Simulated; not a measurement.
# Scatterers in a linear Cd chain

Aim: how strongly do single defects scatter electrons in this chain?

Main program and level: unnamed code; DFT PBE, plane waves, PAW; relaxation of a chain's period, in the first sound run; inputs show where later runs differ.

**1. The structure**

The cell holds 1 atom: 1 Cd. Its edges and angles: a = 7.500 Å, b = 7.500 Å, c = 2.678 Å, α = 90.0°, β = 90.0°, γ = 90.0°. Vacuum lies along a and b. The structure's axis is c.

**2. The relaxed wire**

Band widths follow the bond lengths, so the chain is relaxed first. The atoms and the third cell vector are free; the box across stays fixed as vacuum. Moments are seeded so that a magnetic state can form if it lies lower. A Fermi-Dirac smearing is set since the result may be a metal. The pressure printed is a third of the stress's trace over the whole box, vacuum included; only the stress along the axis is relaxed.

File input.yaml:

```yaml
crystal:
  lattice:
    - [7.5, 0.0, 0.0]
    - [0.0, 7.5, 0.0]
    - [0.0, 0.0, 2.6784]
  atoms:
    - { symbol: Cd, position: [0.5, 0.5, 0.0], spin: 0.5 }
magnetization:
  spin_polarized: true
kpoints:
  mp_grid: { grid: [1, 1, 30] }
scf:
  occupations: { method: fermi_dirac, width: 0.05 }
hamiltonian:
  xc: pbe
relax:
  cell: { fix: [a, b, alpha, beta, gamma] }
  max_steps: 60
```

Started as:

```sh
$ dft run input.yaml --threads 4 --pin off --max-ram 8192MiB --backend cpu --events-out ev --progress --plain --runs-dir out
```

Numbers of over 12 decimals in the logs are rounded to 6 here.

What it wrote:

```text
Engine: dft, aarch64-unknown-linux-gnu
Pseudopotentials: kind: paw
Pseudopotential: Cd, paw, valence charge 20, recommended cutoff 420 eV (normal), Cd.paw
Functional definition: PBE
  parameter kappa = 0.804
  parameter beta = 0.066725
  exchange = pbe_x(kappa = kappa, mu = beta*pi^2/3)
  correlation = pbe_c(beta = beta)
Crystal: 1 atoms, lattice volume = 150.660 Å³
Basis set: ecut = 420 eV, 3009 PW (Γ), exchange–correlation on 108×108×36 points (8 copies of the dense FFT grid, shifted against one another)
Bands: 15, of which v1, the nominal top of the filled ones, is band 10 counted from 1 (9 counted from 0)
Symmetry: 16 space group operations
Space group: P4/mmm (ITA 123), of the structure as read, at distance tolerance 5.3e-5 Å
Magnetic group: BNS 123.339 (UNI 999), of the structure as read, at distance tolerance 5.3e-5 Å
k-points: 16 of 30
Non-local potential: Cd, projectors of the file, l = 0: 3, l = 1: 2, l = 2: 2, l = 3: 1
PAW form: soft (Blöchl's): semilocal exchange-correlation on the pseudo side does not see the compensation charge
PAW one-centre angular grid: Cd, 590 points (default); XC on 64 Gauss nodes
Initial density: superposition of atomic densities (neutral atoms: chi_scale 0, normalization atom)
Starting moments: Σ|m| = 0.5 μB on 1 of 1 site
Initial wavefunctions: pseudopotential atomic-orbital guess
Functional: x = pbe(κ = 0.804, μ = 0.219515), c = pbe(β = 0.066725)
iter 1 solved again at ethr=7.98e-4 eV; its pass at ethr=3.10e-3 eV (dr2=1.60e-1 eV) is discarded
SCF iter   1: F=—  HF=-8253.702353 eV  |F-HF|=—  |Δ(HF+E_count)|=         —  Δρ=1.49e-2 (↑1.49e-2 ↓1.11e-2)  dr2=1.66e-1  dr2_m=2.10e-1  M=0.028 μB ∫|m|=0.032 μB  β_m=0.30  ethr=7.98e-4  ⟨swp⟩=1.0  Hψ=3226  notcnv=0
preconditioner: auto → LDOS  [metal: Δε(μ)=0.112 eV  Ē_g=11.846 eV  σ=0.050 eV  W_gap=0.44  n_scr=20 (ndim 8)  ℏωp=10.5 eV  f_vac=0.711  D(μ)=0.66/eV (n_scr^D=4)]
spin=Collinear: LDOS preconditioning applied to the charge; magnetization (m = ρ↑ − ρ↓) channel mixes plain (no charge-response kernel on spin).
SCF iter   2: F=—  HF=-8253.701094 eV  |F-HF|=—  |Δ(HF+E_count)|=   1.26e-3  Δρ=9.73e-3 (↑9.73e-3 ↓8.83e-3)  dr2=7.64e-2  dr2_m=1.07e-1  M=0.026 μB ∫|m|=0.028 μB  β_m=0.30  ethr=7.98e-4  ⟨swp⟩=2.0  Hψ=602  notcnv=0
SCF iter   3: F=—  HF=-8253.699319 eV  |F-HF|=—  |Δ(HF+E_count)|=   1.77e-3  Δρ=6.99e-3 (↑5.76e-3 ↓6.99e-3)  dr2=1.04e-2  dr2_m=5.48e-2  M=0.025 μB ∫|m|=0.025 μB  β_m=0.30  ethr=3.82e-4  ⟨swp⟩=2.4  Hψ=919  notcnv=0  defer=7
SCF iter   4: F=—  HF=-8253.705307 eV  |F-HF|=—  |Δ(HF+E_count)|=   5.99e-3  Δρ=4.66e-3 (↑4.66e-3 ↓4.40e-3)  dr2=1.96e-3  dr2_m=2.80e-2  M=0.020 μB ∫|m|=0.021 μB  β_m=0.30  ethr=5.18e-5  ⟨swp⟩=2.5  Hψ=909  notcnv=0  defer=13
SCF iter   5: F=—  HF=-8253.708944 eV  |F-HF|=—  |Δ(HF+E_count)|=   3.64e-3  Δρ=3.27e-3 (↑3.20e-3 ↓3.27e-3)  dr2=5.83e-4  dr2_m=1.44e-2  M=0.016 μB ∫|m|=0.017 μB  β_m=0.30  ethr=9.80e-6  ⟨swp⟩=2.0  Hψ=726  notcnv=0  defer=13
SCF iter   6: F=—  HF=-8253.710385 eV  |F-HF|=—  |Δ(HF+E_count)|=   1.44e-3  Δρ=2.31e-3 (↑2.31e-3 ↓2.31e-3)  dr2=6.10e-5  dr2_m=7.36e-3  M=0.014 μB ∫|m|=0.014 μB  β_m=0.30  ethr=2.91e-6  ⟨swp⟩=2.3  Hψ=791  notcnv=0  defer=13
SCF iter   7: F=—  HF=-8253.711090 eV  |F-HF|=—  |Δ(HF+E_count)|=   7.05e-4  Δρ=1.65e-3 (↑1.65e-3 ↓1.65e-3)  dr2=3.61e-6  dr2_m=3.77e-3  M=0.011 μB ∫|m|=0.011 μB  β_m=0.30  ethr=3.05e-7  ⟨swp⟩=2.0  Hψ=788  notcnv=0  defer=13
Mixer restart at iter 7: flushing history
spin-set hold released at iteration 7 (site moments contracting): the magnetisation degrees of freedom join the quasi-Newton model from the next iteration; the mixer history was flushed
SCF iter   8: F=—  HF=-8253.711442 eV  |F-HF|=—  |Δ(HF+E_count)|=   3.51e-4  Δρ=1.18e-3 (↑1.18e-3 ↓1.18e-3)  dr2=2.18e-6  dr2_m=1.93e-3  M=0.010 μB ∫|m|=0.010 μB  β_m=0.65  ethr=1.80e-8  ⟨swp⟩=2.3  Hψ=761  notcnv=0  defer=13
SCF iter   9: F=—  HF=-8253.711819 eV  |F-HF|=—  |Δ(HF+E_count)|=   3.78e-4  Δρ=1.84e-5 (↑1.84e-5 ↓1.81e-5)  dr2=6.80e-8  dr2_m=4.46e-7  M=0.004 μB ∫|m|=0.004 μB  β_m=0.82  ethr=1.09e-8  ⟨swp⟩=3.3  Hψ=1005  notcnv=0  defer=13
SCF iter  10: F=—  HF=-8253.711801 eV  |F-HF|=—  |Δ(HF+E_count)|=   1.88e-5  Δρ=1.15e-5 (↑1.15e-5 ↓1.08e-5)  dr2=2.03e-8  dr2_m=1.68e-7  M=0.002 μB ∫|m|=0.002 μB  β_m=0.91  ethr=3.40e-10  ⟨swp⟩=4.3  Hψ=1420  notcnv=0
SCF iter  11: F=—  HF=-8253.711802 eV  |F-HF|=—  |Δ(HF+E_count)|=   1.47e-6  Δρ=8.97e-6 (↑6.82e-6 ↓8.97e-6)  dr2=1.19e-7  dr2_m=5.00e-8  M=0.001 μB ∫|m|=0.001 μB  β_m=0.80  ethr=1.01e-10  ⟨swp⟩=4.0  Hψ=1418  notcnv=0
SCF iter  12: F=—  HF=-8253.711803 eV  |F-HF|=—  |Δ(HF+E_count)|=   4.09e-7  Δρ=3.33e-6 (↑3.33e-6 ↓2.72e-6)  dr2=3.26e-9  dr2_m=1.18e-8  M=0.001 μB ∫|m|=0.001 μB  β_m=0.86  ethr=1.01e-10  ⟨swp⟩=1.8  Hψ=1532  notcnv=0
SCF iter  13: F=—  HF=-8253.711803 eV  |F-HF|=—  |Δ(HF+E_count)|=   1.21e-7  Δρ=8.08e-7 (↑8.08e-7 ↓6.43e-7)  dr2=2.09e-10  dr2_m=6.69e-10  M=0.000 μB ∫|m|=0.000 μB  β_m=0.90  ethr=1.63e-11  ⟨swp⟩=4.0  Hψ=1210  notcnv=0
SCF iter  14: F=-8253.711803 eV  HF=-8253.711803 eV  |F-HF|=6.91e-11  |Δ(HF+E_count)|=   7.36e-9  Δρ=1.10e-7 (↑1.10e-7 ↓9.14e-8)  dr2=1.21e-11  dr2_m=1.20e-11  M=0.000 μB ∫|m|=0.000 μB  ethr=1.05e-12  ⟨swp⟩=3.0  Hψ=1123  notcnv=0
WARN: the starting moments were not kept: the SCF closed with an absolute magnetisation of 2.1e-5 μB, where they sum to 0.5 μB in size (1 site). That is at most 0.1 of that sum. Measured as dr2_m measures the in/out step, that magnetisation stands 2.1e-11 eV from none, at or under the dr2_threshold of 1.0e-7 eV: it is no larger than a step whose dr2_m would equal this threshold. The system may hold no moment; this SC [...]
SCF 1 converged in 14 iterations: F = -8253.711803 eV  dr2 = 1.21e-11
  greatest PAW one-centre occupation: 1.000 electrons in one spin orbital (limit 2), on the Cd atom at site 0 (counted from 0), in its partial waves of l = 0
relax step   1: F+E_penalty+E_count = -8253.71180265 eV  Δ(F+E_penalty+E_count) = +0.000e0 eV  max|allowed force component| = 0.000e0 eV/Å  Δτ_max = 0.0000 Å  P = +0.725 GPa  Ω = 150.660 Å³  fix = [a, b, alpha, beta, gamma]  reactions: a -0.113, b -0.113 GPa  (14 SCF iters, dr2 threshold 1.00e-7 eV, accepted)
Crystal: 1 atoms, lattice volume = 156.965 Å³
Basis set: ecut = 420 eV, 3129 PW (Γ), exchange–correlation on 108×108×36 points (8 copies of the dense FFT grid, shifted against one another)
Initial density: handed on by an earlier stage of this run
Starting moments: Σ|m| = 0.5 μB on 1 of 1 site; this step starts from the density that it was given
Initial wavefunctions: those handed on with the density
[...]
relax step   5: F+E_penalty+E_count = -8253.82057499 eV  Δ(F+E_penalty+E_count) = -1.236e-2 eV  max|allowed force component| = 0.000e0 eV/Å  Δτ_max = 0.0000 Å  P = -0.077 GPa  Ω = 173.786 Å³  energy of the carried Pulay correction = -1.282e-3 eV  fix = [a, b, alpha, beta, gamma]  reactions: a -0.162, b -0.162 GPa  (7 SCF iters, dr2 threshold 1.00e-7 eV, accepted)
relax step   6: F+E_penalty+E_count = -8253.82059414 eV  Δ(F+E_penalty+E_count) = -1.914e-5 eV  max|allowed force component| = 0.000e0 eV/Å  Δτ_max = 0.0000 Å  P = -0.138 GPa  Ω = 176.373 Å³  energy of the carried Pulay correction = -1.411e-3 eV  fix = [a, b, alpha, beta, gamma]  reactions: a -0.169, b -0.169 GPa  (7 SCF iters, dr2 threshold 2.16e-8 eV, accepted)
relax step   7: F+E_penalty+E_count = -8253.82092017 eV  Δ(F+E_penalty+E_count) = -3.260e-4 eV  max|allowed force component| = 0.000e0 eV/Å  Δτ_max = 0.0000 Å  P = -0.112 GPa  Ω = 175.291 Å³  energy of the carried Pulay correction = -1.357e-3 eV  fix = [a, b, alpha, beta, gamma]  reactions: a -0.166, b -0.166 GPa  (6 SCF iters, dr2 threshold 1.48e-8 eV, accepted)
relax step   8: F+E_penalty+E_count = -8253.82720283 eV  Δ(F+E_penalty+E_count) = -6.283e-3 eV  max|allowed force component| = 0.000e0 eV/Å  Δτ_max = 0.0000 Å  P = -0.040 GPa  Ω = 175.291 Å³  fix = [a, b, alpha, beta, gamma]  reactions: a -0.153, b -0.153 GPa  stress off target by 1.87e-1 GPa on what of the cell is left free  SCF on the basis re-selected at this cell (its energy is not comparable with the rows above)  (7 SCF iters)
relax step   9: F+E_penalty+E_count = -8253.82962527 eV  Δ(F+E_penalty+E_count) = -2.422e-3 eV  max|allowed force component| = 0.000e0 eV/Å  Δτ_max = 0.0000 Å  P = -0.065 GPa  Ω = 178.077 Å³  energy of the carried Pulay correction = -1.304e-4 eV  fix = [a, b, alpha, beta, gamma]  reactions: a -0.153, b -0.153 GPa  (7 SCF iters, dr2 threshold 8.76e-8 eV, accepted)
relax step  10: F+E_penalty+E_count = -8253.83106098 eV  Δ(F+E_penalty+E_count) = -1.436e-3 eV  max|allowed force component| = 0.000e0 eV/Å  Δτ_max = 0.0000 Å  P = -0.092 GPa  Ω = 182.000 Å³  energy of the carried Pulay correction = -3.083e-4 eV  fix = [a, b, alpha, beta, gamma]  reactions: a -0.152, b -0.152 GPa  (7 SCF iters, dr2 threshold 3.00e-8 eV, accepted)
relax step  11: F+E_penalty+E_count = -8253.83113019 eV  Δ(F+E_penalty+E_count) = -6.921e-5 eV  max|allowed force component| = 0.000e0 eV/Å  Δτ_max = 0.0000 Å  P = -0.099 GPa  Ω = 183.273 Å³  energy of the carried Pulay correction = -3.647e-4 eV  fix = [a, b, alpha, beta, gamma]  reactions: a -0.152, b -0.152 GPa  (7 SCF iters, accepted)
iter 1 solved again at ethr=9.64e-8 eV; its pass at ethr=3.10e-3 eV (dr2=1.93e-5 eV) is discarded
SCF iter   1: F=—  HF=-8253.831449 eV  |F-HF|=—  |Δ(HF+E_count)|=         —  Δρ=2.20e-5 (↑2.20e-5 ↓2.20e-5)  dr2=6.31e-7  dr2_m=6.75e-14  M=-0.000 μB ∫|m|=0.000 μB  β_m=0.30  ethr=9.64e-8  ⟨swp⟩=3.0  Hψ=3826  notcnv=0
preconditioner: auto → Resta (q_TF=auto, 1.886 Å⁻¹)  ε∞=1.7  [insulator: Δε(μ)=0.993 eV  Ē_g=11.160 eV  σ=0.050 eV  W_gap=1.00  n_scr=20 (ndim 8)  ℏωp=9.5 eV  f_vac=0.720  D(μ)=0.00/eV (n_scr^D=0)  ε∞_Penn≈1.7  vacuum switching on, ρ_ref=9.0e-3 e/Å³]
spin=Collinear: Resta preconditioning applied to the charge; magnetization (m = ρ↑ − ρ↓) channel mixes plain (no charge-response kernel on spin).
SCF iter   2: F=—  HF=-8253.831436 eV  |F-HF|=—  |Δ(HF+E_count)|=   1.27e-5  Δρ=1.45e-5 (↑1.44e-5 ↓1.45e-5)  dr2=2.55e-7  dr2_m=1.58e-13  M=-0.000 μB ∫|m|=0.000 μB  β_m=0.52  ethr=3.16e-9  ⟨swp⟩=2.4  Hψ=708  notcnv=0
SCF iter   3: F=—  HF=-8253.831439 eV  |F-HF|=—  |Δ(HF+E_count)|=   2.48e-6  Δρ=3.18e-6 (↑3.18e-6 ↓3.18e-6)  dr2=1.13e-8  dr2_m=9.33e-14  M=-0.000 μB ∫|m|=0.000 μB  β_m=0.55  ethr=1.28e-9  ⟨swp⟩=2.4  Hψ=727  notcnv=0
SCF iter   4: F=—  HF=-8253.831439 eV  |F-HF|=—  |Δ(HF+E_count)|=   3.60e-7  Δρ=4.03e-7 (↑4.03e-7 ↓4.03e-7)  dr2=3.42e-10  dr2_m=7.15e-14  M=-0.000 μB ∫|m|=0.000 μB  β_m=0.78  ethr=5.65e-11  ⟨swp⟩=2.6  Hψ=825  notcnv=0
SCF iter   5: F=-8253.831439 eV  HF=-8253.831439 eV  |F-HF|=7.28e-11  |Δ(HF+E_count)|=   2.96e-7  Δρ=2.03e-8 (↑2.03e-8 ↓2.02e-8)  dr2=3.00e-12  dr2_m=6.92e-16  M=-0.000 μB ∫|m|=0.000 μB  ethr=1.00e-12  ⟨swp⟩=3.8  Hψ=1972  notcnv=0
the starting moments were not kept: the SCF closed with an absolute magnetisation of 4.6e-9 μB, where they sum to 0.5 μB in size (1 site). That is at most 0.1 of that sum. Measured as dr2_m measures the in/out step, that magnetisation stands 3.7e-18 eV from none, at or under the dr2_threshold of 1.0e-11 eV: it is no larger than a step whose dr2_m would equal this threshold.
SCF 12 converged in 5 iterations: F = -8253.831439 eV  dr2 = 3.00e-12
relax step  12: F+E_penalty+E_count = -8253.83143947 eV  Δ(F+E_penalty+E_count) = -3.093e-4 eV  max|allowed force component| = 0.000e0 eV/Å  Δτ_max = 0.0000 Å  P = -0.101 GPa  Ω = 183.273 Å³  fix = [a, b, alpha, beta, gamma]  reactions: a -0.152, b -0.152 GPa  stress off target by 2.82e-3 GPa on what of the cell is left free  SCF on the basis re-selected at this cell (its energy is not comparable with the rows above)  (5 SCF iters)
basis re-selected at this cell: Δ(F+E_penalty+E_count) = -3.093e-4 eV, ΔP = -0.001 GPa vs the last step (what re-selecting the basis moved, of the pressure what is left beyond the Pulay correction that the steps carried, after the strain that the cell walked since its last selection, with what the two solves' SCF thresholds leave and, on support functions, any second-order correction that the steps lacked; it is no measure of the basis error at this ecutwfc). This SCF's stress stands 2.82e-3 GPa from its target on what of the cell is left free (relax.cell.stress_tol is 5.00e-2 GPa) and its largest allowed force component is 0.00e0 eV/Å (relax.f_tol is 1.00e-2 eV/Å): [rest of the remark cut]
SCF converged after 5 iterations
Magnetization: -0.0000 μB (10.0000 up, 10.0000 down)
Absolute magnetization: 0.0000 μB (∫|ρ↑−ρ↓|, with the PAW one-centre terms)
Spin contamination: 0.0000 ħ² per cell (⟨S²⟩ above its minimum at these occupations)
Per-site moments (μB) at R_I (Å): [(7.035921775073489e-10, 1.343999)]
Free energy (F): -8253.831439 eV
Harris-Foulkes:  -8253.831439 eV  (|F-HF|=7.28e-11)
Internal energy: -8253.831436 eV  (E = F + TS)
E sigma→0 (E₀):  -8253.831438 eV
Entropy (-TS):   -0.000004 eV (-0.004 meV/atom)
Fermi energy:    -0.993980 eV
--- Per-component energies (eV) ---
  E_band       = -700.195719
  E_kinetic    = 505.116093
  E_local      = -6491.842939  (includes V_loc(G=0)·N_el)
  E_nonlocal   = 31.758543
  E_hartree    = 3007.479311
  E_xc         = -175.516512
  E_vxc        = -219.748124  (∫ρ·V_xc dr)
  E_paw        = -4082.991422  (= ΣΔE_a)
  E_vpaw       = -540.437791  (= ΣTr[D̂ρ^β])
  E_aug_tail   = 0.000014  (compensation charges beyond the density's cutoff)
  E_ewald      = -1047.834525
  E_smearing   = -0.000004  (= −TS)
  E_closure    = -0.000000  (closes the sum)
  Σ components = -8253.831439   (vs F -8253.831439, Δ=0.00e0)
--- Forces (eV/Å), atoms counted from 1 ---
  atom   1  Cd     0.00000000     0.00000000     0.00000000
  max |Σ_I F_I| component: 1.26e-28 eV/Å
--- Stress (GPa, compression-positive) ---
       -0.152394       0.000000       0.000000
        0.000000      -0.152394       0.000000
        0.000000       0.000000       0.002823
  P = ⅓ Tr σ = -0.1007 GPa (-1.007 kbar)
--- Relaxed structure (10 steps of the walk, 10 accepted, 2 SCFs on fresh bases) ---
  F+E_penalty+E_count = -8253.83143947 eV   max|allowed force component| = 0.000e0 eV/Å   (the final SCF, on the basis selected at the relaxed cell)
  cell:  # Å, volume = 183.2726 Å³
    - [7.5, 0.0, 0.0]
    - [0.0, 7.5, 0.0]
    - [0.0, 0.0, 3.258179]
  atoms:
    - { symbol: Cd, position: [0.5, 0.5, 0.0] }
```

Wall time 15 s (4 threads of Arm Neoverse V1, shared host); peak memory 0.43 GiB.

Step by step:

| step | energy less that of the first step (eV) | largest force component (eV/Å) | pressure (GPa) | volume (Å³) |
| --- | --- | --- | --- | --- |
| 1 | 0.0000 | 0.0000 | 0.72 | 150.66 |
| 2 | -0.0657 | 0.0000 | 0.26 | 156.96 |
| 3 | -0.0871 | 0.0000 | 0.03 | 161.98 |
| 4 | -0.0964 | 0.0000 | 0.02 | 166.44 |
| 5 | -0.1088 | 0.0000 | -0.08 | 173.79 |
| 6 | -0.1088 | 0.0000 | -0.14 | 176.37 |
| 7 | -0.1091 | 0.0000 | -0.11 | 175.29 |
| 8* | -0.1154 | 0.0000 | -0.04 | 175.29 |
| 9 | -0.1178 | 0.0000 | -0.07 | 178.08 |
| 10 | -0.1193 | 0.0000 | -0.09 | 182.00 |
| 11 | -0.1193 | 0.0000 | -0.10 | 183.27 |
| 12* | -0.1196 | 0.0000 | -0.10 | 183.27 |

Relaxation steps marked * repeat the geometry before them on a plane-wave basis chosen anew for their cell, so energy and pressure can jump there.

| cell as run | before | after | change |
| --- | --- | --- | --- |
| c (Å) | 2.678 | 3.258 | +21.6 % |

The relaxed structure:

```
Cd
1.0
     7.50000    0.00000    0.00000
     0.00000    7.50000    0.00000
     0.00000    0.00000    3.25818
Cd
1
Direct
  0.50000 0.50000 0.00000
```

This step gave:

- cell length along the wire: 3.258 Å

The cell's length comes to 3.258 Å with no moment. That is +22 % against the start, more than a small adjustment.

The cell grew by 21.6 % in its periodic edges.

(Continued in part 2 of 5.)

[Logs are printed without paths, hosts, clocks, repeated set-up lines and the standing remarks that a program may print on its own settings, such as how far it seeks lower states.]

[Hosts, paths, dates, database ids (printed as entryN), source tags and the programs' standing remarks are cut or masked in the printed files.]
